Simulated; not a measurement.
# Simulated STM of Ag(110)-(2x1)-S, hollow site, part 3 of 4

What would an STM show on Ag(110)-(2x1)-S, hollow site at several biases?

Plane-wave DFT, PBE-D3(BJ), built-in PAW (the session's first sound run).

So far, work function, upper face (eV): step 2 (relaxing the slab) 5.31.

### Step 3. Images and spectra (continued)

Level of this step: plane-wave DFT, PBE-D3(BJ), built-in PAW; Tersoff-Hamann images.

States from 0 to 0.4 eV. Table of planar mean of the window's density by height over the top atom:

| height over the top atom (Å) | planar mean of the window's density (e/Å³) |
| --- | --- |
| 1.50 | 5.8e-4 |
| 1.75 | 3.3e-4 |
| 2.00 | 1.9e-4 |
| 2.25 | 1.1e-4 |
| 2.50 | 6.1e-5 |
| 2.75 | 3.4e-5 |
| 3.00 | 1.9e-5 |
| 3.25 | 1.0e-5 |
| 3.50 | 5.8e-6 |
| 3.75 | 3.2e-6 |
| 4.00 | 1.7e-6 |
| 4.25 | 9.4e-7 |
| 4.50 | 5.1e-7 |
| 4.75 | 2.8e-7 |
| 5.00 | 1.5e-7 |
| 5.25 | 8.3e-8 |
| 5.50 | 4.6e-8 |
| 5.75 | 2.5e-8 |
| 6.00 | 1.4e-8 |
| 6.25 | 7.8e-9 |
| 6.50 | 4.5e-9 |
| 6.75 | 2.7e-9 |

Projected DOS per atom over height of the atomic layer and energy from the Fermi level. Layers: Ag2 Ag2 Ag2 Ag2 Ag2 S from below.

Values in states/eV, 22 rows by 6 columns, each cell a mean:
```
0.07 0.07 0.09 0.15 0.26 0.17
0.07 0.07 0.07 0.13 0.19 0.13
0.10 0.09 0.10 0.12 0.12 0.10
0.14 0.13 0.13 0.18 0.23 0.18
0.17 0.15 0.10 0.19 0.22 0.18
0.30 0.24 0.18 0.25 0.23 0.33
0.24 0.22 0.19 0.18 0.17 0.19
0.15 0.13 0.14 0.12 0.10 0.14
0.33 0.23 0.25 0.17 0.26 0.49
0.15 0.15 0.15 0.10 0.12 0.26
0.30 0.22 0.19 0.21 0.25 0.95
0.30 0.20 0.21 0.22 0.28 1.22
0.38 0.21 0.29 0.20 0.37 1.64
0.29 0.20 0.27 0.30 0.56 1.82
0.15 0.16 0.15 0.19 0.25 0.57
0.21 0.20 0.18 0.33 0.33 0.60
1.73 1.66 1.85 1.61 1.86 0.50
4.59 3.76 2.84 3.45 4.43 0.41
4.69 2.81 3.06 2.79 4.22 0.55
4.45 2.34 2.54 2.18 3.85 0.63
3.61 3.36 3.71 3.24 3.48 0.71
3.11 3.67 2.42 3.36 2.32 0.69
```
Columns: height of the atomic layer (Å) from 8.5 to 15.2 (not evenly spaced); rows upwards: energy from the Fermi level (eV) from -4.97 to 3.92.

Band density in the cb plane at fractional x = 0.500, with atoms of Ag and S within 0.2 Å of it.

Ten steps, logarithmic in the rise over the least value, from '0' (0.00 × 1e-3 Å⁻³) to '9' (8.06 × 1e-3 Å⁻³), each cell a mean:
```
12345666666666555543212332210000000000000000
12345666776666555554311111000000000000000000
12345556896566568875321000000000000000000000
12344556997466569964321000000000000000000000
12345556896566568865321000000000000000000000
12345666776666555554311111100000000000000000
12345666666666555543212332210000000000000000
23455666766666555542135655321000000000000000
23455666666666554542257886421000000000000000
23445666785566667763368997531000000000000000
23345656997466689852478777531000000000000000
23345656997466689852478776531000000000000000
23445666785566667763368997531000000000000000
23455666666666554542257886421000000000000000
23455666766666555542135554321000000000000000
```
Columns run along c (16.0 Å, from fractional 0.29 to 0.98 of the cell), rows up along b (5.8 Å). Atoms in or near the plane, at fractional coordinates: Ag at (0.43, 0.25), Ag at (0.43, 0.75), Ag at (0.55, 0.25), Ag at (0.55, 0.75), S at (0.65, 0.25).

Band density in the cb plane at fractional x = 0.500, with atoms of Ag and S within 0.2 Å of it.

Values in units of 1e-2 Å⁻³, 8 rows by 16 columns, each cell a mean:
```
0.1 0.4 0.6 0.6 0.5 0.3 0.5 0.2 0.1 0.1 0.0 0.0 0.0 0.0 0.0 0.0
0.1 0.3 0.7 1.9 0.4 0.6 1.7 0.4 0.1 0.0 0.0 0.0 0.0 0.0 0.0 0.0
0.1 0.3 0.7 1.3 0.4 0.5 1.3 0.4 0.1 0.0 0.0 0.0 0.0 0.0 0.0 0.0
0.1 0.4 0.6 0.5 0.5 0.3 0.3 0.2 0.2 0.1 0.0 0.0 0.0 0.0 0.0 0.0
0.1 0.4 0.6 0.5 0.5 0.5 0.3 0.3 1.8 0.7 0.1 0.0 0.0 0.0 0.0 0.0
0.1 0.5 0.6 1.7 0.6 1.9 1.9 1.1 2.6 1.4 0.1 0.0 0.0 0.0 0.0 0.0
0.1 0.5 0.6 1.2 0.6 1.3 1.3 0.9 3.1 1.4 0.1 0.0 0.0 0.0 0.0 0.0
0.1 0.4 0.6 0.5 0.5 0.4 0.2 0.2 1.1 0.5 0.0 0.0 0.0 0.0 0.0 0.0
```
Columns run along c (16.0 Å, from fractional 0.29 to 0.98 of the cell), rows up along b (5.8 Å). Atoms in or near the plane, at fractional coordinates: Ag at (0.43, 0.25), Ag at (0.43, 0.75), Ag at (0.55, 0.25), Ag at (0.55, 0.75), S at (0.65, 0.25).

Band density in the cb plane at fractional x = 0.500, with atoms of Ag and S within 0.2 Å of it.

Values in Å⁻³, 8 rows by 16 columns, each cell a mean:
```
0.00 0.01 0.01 0.02 0.01 0.01 0.02 0.01 0.01 0.00 0.00 0.00 0.00 0.00 0.00 0.00
0.00 0.01 0.02 0.07 0.01 0.02 0.06 0.01 0.00 0.00 0.00 0.00 0.00 0.00 0.00 0.00
0.00 0.01 0.02 0.05 0.01 0.02 0.05 0.01 0.00 0.00 0.00 0.00 0.00 0.00 0.00 0.00
0.00 0.01 0.01 0.01 0.01 0.01 0.01 0.01 0.01 0.01 0.00 0.00 0.00 0.00 0.00 0.00
0.00 0.01 0.01 0.02 0.02 0.02 0.02 0.02 0.07 0.04 0.00 0.00 0.00 0.00 0.00 0.00
0.00 0.01 0.02 0.06 0.02 0.09 0.11 0.07 0.13 0.11 0.01 0.00 0.00 0.00 0.00 0.00
0.00 0.01 0.02 0.04 0.02 0.06 0.07 0.06 0.14 0.09 0.01 0.00 0.00 0.00 0.00 0.00
0.00 0.01 0.01 0.01 0.02 0.01 0.01 0.01 0.04 0.02 0.00 0.00 0.00 0.00 0.00 0.00
```
Columns run along c (16.0 Å, from fractional 0.29 to 0.98 of the cell), rows up along b (5.8 Å). Atoms in or near the plane, at fractional coordinates: Ag at (0.43, 0.25), Ag at (0.43, 0.75), Ag at (0.55, 0.25), Ag at (0.55, 0.75), S at (0.65, 0.25).

By hand: a state at energy E under a flat barrier decays with κ = 0.512 √(barrier in eV) Å⁻¹. For the window at +0.05 V the mean barrier is 5.32 − (+0.03) = 5.30 eV, so κ = 1.18 Å⁻¹ for states at the zone centre; the fit gives 1.23 Å⁻¹. It is larger, as for states with momentum along the surface, which decay faster.

Over the biases and setpoints the corrugation runs from 0.26 to 0.82 Å.

### Step 4. Another functional: hamiltonian.xc = "lda"

This step: plane-wave DFT, LDA, built-in PAW; Tersoff-Hamann images, but for the change named below.

The geometry is kept and the functional is LDA; other changes against the main runs: but for the change named below files and no dispersion term, which doesn't act on the electrons.

File input.yaml:

```yaml
crystal:
  lattice:
    - [4.09, 0.0, 0.0]
    - [0.0, 5.7841334701, 0.0]
    - [0.0, 0.0, 23.2841334701]
  atoms:
    - { symbol: Ag, position: [0.0, 0.0, 0.3650554577] }
    - { symbol: Ag, position: [0.0, 0.5, 0.3650554577] }
    - { symbol: Ag, position: [0.5, 0.25, 0.4271592662] }
    - { symbol: Ag, position: [0.5, 0.75, 0.4271592662] }
    - { symbol: Ag, position: [0.0, -0.0043413199, 0.4899995744] }
    - { symbol: Ag, position: [0.0, 0.5043413199, 0.4899995744] }
    - { symbol: Ag, position: [0.5, 0.25, 0.5471019073] }
    - { symbol: Ag, position: [0.5, 0.75, 0.5547690555] }
    - { symbol: Ag, position: [0.0, -0.0031383144, 0.6161783811] }
    - { symbol: Ag, position: [0.0, 0.5031383144, 0.6161783811] }
    - { symbol: S, position: [0.5, 0.25, 0.6541886394] }
kpoints:
  mp_grid: { grid: [14, 10, 1] }
hamiltonian:
  xc: lda
scf:
  occupations: { method: fermi_dirac, width: 0.05 }
  convergence: { dr2_threshold: 1.0e-09 }
  n_extra_bands: 23
efield:
  axis: 3
  dipole_correction: true
  ramp_position: 0.97
  ramp_width: 0.06
output:
  band_densities: [{ e_range: [-0.4, 0] }, { e_range: [0, 0.4] }]
  write_potential: true
  write_density: true
  volumetric_format: npy
```

On the command line:

```sh
dft run input.yaml --threads 4 --pin off --max-ram 6144MiB --backend cpu --events-out ev --progress --plain --runs-dir out
```

Numbers of over 12 decimals in the logs are rounded to 6 here.

What it wrote:

```text
[...]
Crystal: 11 atoms, lattice volume = 550.835 Å³
Basis set: ecut = 420 eV, 10779 PW (Γ)
Bands: 121, of which v1, the nominal top of the filled ones, is band 98 counted from 1 (97 counted from 0)
Symmetry: 4 space group operations
[...]
k-points: 48 of 140
[...]
SCF iter   1: F=—  HF=-75447.732517 eV  |F-HF|=—  |Δ(HF+E_count)|=         —  Δρ=7.86e-3  dr2=1.00e0  ethr=1.77e-3  p=-0.192 e·Å  D=-6.29e-2 V/Å  ΔV_dip=1.47 eV  dr2_dipole=3.37e-1  V_vac-E_F(+/−)=5.77/4.30 eV  ⟨swp⟩=7.3  Hψ=24693  notcnv=0  defer=403
[...]
SCF iter  10: F=-75447.626179 eV  HF=-75447.626179 eV  |F-HF|=1.37e-9  |Δ(HF+E_count)|=   5.27e-9  Δρ=2.92e-7  dr2=5.64e-10  ethr=1.00e-12  p=-0.138 e·Å  D=-4.54e-2 V/Å  ΔV_dip=1.06 eV  dr2_dipole=1.94e-11  V_vac-E_F(+/−)=5.64/4.58 eV  ⟨swp⟩=16.9  Hψ=26859  notcnv=0
SCF 1 converged in 10 iterations: F = -75447.626179 eV  dr2 = 5.64e-10
[...]
SCF converged after 10 iterations
Free energy (F): -75447.626179 eV
[...]
Internal energy: -75447.604679 eV  (E = F + TS)
E sigma→0 (E₀):  -75447.615429 eV
Entropy (-TS):   -0.021500 eV (-1.955 meV/atom)
Fermi energy:    2.099962 eV
Dipole field:    D = -0.045435 V/Å  (p = -0.138309 e·Å, saw-weighted, corrected)
Work function:   Φ+ = 5.6428 eV   Φ− = 4.5849 eV
[...]
--- Band table (eV; the first three rows and the last of 48) ---
  k-point 0: bands = [... 94 lower, 0.8714, 1.2793, 1.5158, 2.0500, 2.0855, 3.0818, 3.2704, 3.5414, ... 19 higher]
  k-point 1: bands = [... 94 lower, 0.7474, 1.1169, 1.4859, 1.5681, 2.5548, 3.0604, 3.3643, 4.0211, ... 19 higher]
  k-point 2: bands = [... 94 lower, 0.3871, 0.7483, 1.4951, 1.6947, 2.1902, 3.5236, 4.0282, 4.3413, ... 19 higher]
  k-point 47: bands = [... 94 lower, 0.5383, 0.9419, 1.2277, 1.2954, 1.6650, 2.7059, 3.2804, 3.4828, ... 19 higher]
--- Band densities, each state counted as filled ---
  window                                       electrons  max residual (eV)  cut levels
  e_range: [-0.4, 0]                            1.157143             4.8e-6           0
  e_range: [0, 0.4]                             1.271429             3.5e-5           0
```

It took 2.3 min on 4 threads of Arm Neoverse V1, shared host; peak memory 3.6 GiB.

This step gave:

```
energy at zero smearing        : -75447.6154 eV
work function, upper face      : 5.643 eV
work function, lower face      : 4.585 eV
dipole along the normal        : -0.1383 e·Å
decay constant at -0.4 V       : 1.361 Å⁻¹
decay constant at +0.4 V       : 1.244 Å⁻¹
step between the vacuum levels : 1.058 eV
```

Tip height over the top atom over a1 and a2. Constant current at the density 1.938e-06 e/Å^3, sample bias -0.4 V.

Ten even steps from '0' (3.09 Å) to '9' (3.81 Å):
```
222233344455555555555444333222
111112223333334443333332221111
000001111112222222221111110000
000000000000000000000000000000
000000000000000000000000000000
000000000000000000000000000000
000001111112222222221111110000
111112223333334443333332221111
222233344455555555555444333222
333344455666667776666655444333
334445566777788888777766554443
444556677788888888888777665544
445566778889999999998887766554
455566778899999999999887766555
555567788899999999999888776555
455566778899999999999887766555
445566778889999999998887766554
444556677788888888888777665544
334445566777788888777766554443
333344455666667776666655444333
```
Columns: a1 from 0 to 0.967; rows upwards: a2 from 0 to 0.95.

Tip height over the top atom over a1 and a2. Constant current at the density 5.620e-06 e/Å^3, sample bias +0.4 V.

Ten even steps from '0' (3.12 Å) to '9' (3.77 Å):
```
333334444444455555444444443333
222222333333333333333333322222
222222211111111111111111222222
111111111000000000000011111111
111111100000000000000000111111
111111111000000000000011111111
222222211111111111111111222222
222222333333333333333333322222
333334444444455555444444443333
444445555566666666666555554444
555556666777777777777766665555
666666777788888888888777766666
666677788889999999998888777666
666777888999999999999988877766
667777888999999999999988877776
666777888999999999999988877766
666677788889999999998888777666
666666777788888888888777766666
555556666777777777777766665555
444445555566666666666555554444
```
Columns: a1 from 0 to 0.967; rows upwards: a2 from 0 to 0.95.

The work function comes to 5.64 eV, +0.32 eV from the first level.

### Step 5. Another functional: hamiltonian.xc = "rpbe"

This step: plane-wave DFT, RPBE, built-in PAW; Tersoff-Hamann images, but for the change named below.

The geometry is kept and the functional is RPBE; other changes against the main runs: but for the change named below files and no dispersion term, which doesn't act on the electrons.

Changes to input.yaml since step 4:

```diff
@@ -20,3 +20,3 @@
 hamiltonian:
-  xc: lda
+  xc: rpbe
 scf:
```

What it wrote:

```text
[...]
Crystal: 11 atoms, lattice volume = 550.835 Å³
Basis set: ecut = 420 eV, 10779 PW (Γ)
Bands: 121, of which v1, the nominal top of the filled ones, is band 98 counted from 1 (97 counted from 0)
Symmetry: 4 space group operations
[...]
k-points: 48 of 140
[...]
SCF iter   1: F=—  HF=-76889.370283 eV  |F-HF|=—  |Δ(HF+E_count)|=         —  Δρ=3.73e-3  dr2=1.89e-1  ethr=1.77e-3  p=-0.192 e·Å  D=-6.29e-2 V/Å  ΔV_dip=1.47 eV  dr2_dipole=5.14e-2  V_vac-E_F(+/−)=5.30/3.84 eV  ⟨swp⟩=6.8  Hψ=24165  notcnv=0  defer=408
[...]
SCF iter  10: F=-76889.359754 eV  HF=-76889.359754 eV  |F-HF|=2.62e-10  |Δ(HF+E_count)|=   5.57e-9  Δρ=2.74e-7  dr2=3.96e-10  ethr=1.00e-12  p=-0.159 e·Å  D=-5.23e-2 V/Å  ΔV_dip=1.22 eV  dr2_dipole=4.24e-12  V_vac-E_F(+/−)=5.19/3.97 eV  ⟨swp⟩=16.3  Hψ=25675  notcnv=0
SCF 1 converged in 10 iterations: F = -76889.359754 eV  dr2 = 3.96e-10
[...]
SCF converged after 10 iterations
Free energy (F): -76889.359754 eV
[...]
Internal energy: -76889.339583 eV  (E = F + TS)
E sigma→0 (E₀):  -76889.349669 eV
Entropy (-TS):   -0.020171 eV (-1.834 meV/atom)
Fermi energy:    2.654621 eV
Dipole field:    D = -0.052254 V/Å  (p = -0.159068 e·Å, saw-weighted, corrected)
Work function:   Φ+ = 5.1864 eV   Φ− = 3.9697 eV
[...]
--- Band table (eV; the first three rows and the last of 48) ---
  k-point 0: bands = [... 94 lower, 1.3528, 1.8630, 2.0101, 2.5963, 2.6417, 3.6786, 3.8265, 4.1300, ... 19 higher]
  k-point 1: bands = [... 94 lower, 1.2570, 1.6450, 2.0537, 2.0601, 3.1504, 3.6213, 3.9284, 4.6040, ... 19 higher]
  k-point 2: bands = [... 94 lower, 0.9178, 1.2606, 2.0493, 2.1818, 2.7744, 4.0917, 4.6144, 4.9163, ... 19 higher]
  k-point 47: bands = [... 94 lower, 1.0376, 1.4660, 1.7358, 1.8104, 2.2402, 3.2670, 3.8317, 4.0351, ... 19 higher]
--- Band densities, each state counted as filled ---
  window                                       electrons  max residual (eV)  cut levels
  e_range: [-0.4, 0]                            1.242857             4.8e-6           0
  e_range: [0, 0.4]                             1.128571             6.2e-5           0
```

Wall time 2.3 min (4 threads); peak memory 3.6 GiB.

This step gave:

- energy at zero smearing: -76889.3497 eV
- work function, upper face: 5.186 eV
- work function, lower face: 3.970 eV
- dipole along the normal: -0.1591 e·Å
- decay constant at -0.4 V: 1.282 Å⁻¹
- decay constant at +0.4 V: 1.186 Å⁻¹
- step between the vacuum levels: 1.217 eV

Tip height over the top atom over a1 and a2. Constant current at the density 3.070e-06 e/Å^3, sample bias -0.4 V.

Ten even steps from '_' (3.12 Å) to '@' (3.79 Å):
```
::::::::::----========++++++++++++++++++========----::::::::
..........::::::------------======------------::::::........
__________..........::::::::::::::::::::::..........________
________________________..............______________________
____________________________________________________________
________________________..............______________________
__________..........::::::::::::::::::::::..........________
..........::::::------------======------------::::::........
::::::::::----========++++++++++++++++++========----::::::::
----------====++++++**********************++++++====--------
----======++++****##########%%%%%%##########****++++======--
======++++****######%%%%%%%%%%%%%%%%%%%%%%######****++++====
====++++****####%%%%%%@@@@@@@@@@@@@@@@@@%%%%%%####****++++==
++++++++****####%%%%@@@@@@@@@@@@@@@@@@@@@@%%%%####****++++++
++++++++****##%%%%%%@@@@@@@@@@@@@@@@@@@@@@%%%%%%##****++++++
++++++++****####%%%%@@@@@@@@@@@@@@@@@@@@@@%%%%####****++++++
====++++****####%%%%%%@@@@@@@@@@@@@@@@@@%%%%%%####****++++==
======++++****######%%%%%%%%%%%%%%%%%%%%%%######****++++====
----======++++****##########%%%%%%##########****++++======--
----------====++++++**********************++++++====--------
```
Columns: a1 from 0 to 0.967; rows upwards: a2 from 0 to 0.95.

Tip height over the top atom over a1 and a2. Constant current at the density 6.601e-06 e/Å^3, sample bias +0.4 V.

Ten even steps from '_' (3.10 Å) to '@' (3.77 Å):
```
----------================++++++++++================--------
::::::::----------------------------------------------::::::
::::::::::::::::..............................::::::::::::::
..................__________________________................
..............__________________________________............
..................__________________________................
::::::::::::::::..............................::::::::::::::
::::::::----------------------------------------------::::::
----------================++++++++++================--------
==========++++++++++**********************++++++++++========
++++++++++********##########################********++++++++
************######%%%%%%%%%%%%%%%%%%%%%%%%%%######**********
********######%%%%%%%%@@@@@@@@@@@@@@@@@@%%%%%%%%######******
****########%%%%%%@@@@@@@@@@@@@@@@@@@@@@@@@@%%%%%%########**
############%%%%%%@@@@@@@@@@@@@@@@@@@@@@@@@@%%%%%%##########
****########%%%%%%@@@@@@@@@@@@@@@@@@@@@@@@@@%%%%%%########**
********######%%%%%%%%@@@@@@@@@@@@@@@@@@%%%%%%%%######******
************######%%%%%%%%%%%%%%%%%%%%%%%%%%######**********
++++++++++********##########################********++++++++
==========++++++++++**********************++++++++++========
```
Columns: a1 from 0 to 0.967; rows upwards: a2 from 0 to 0.95.

The work function comes to 5.19 eV, -0.14 eV from the first level.

(Continued in part 4 of 4.)

[Logs are printed without paths, hosts, clocks, repeated set-up lines and the standing remarks that a program may print on its own settings, such as how far it seeks lower states.]

[Hosts, paths, dates, database ids (printed as entryN), source tags and the programs' standing remarks are cut or masked in the printed files.]
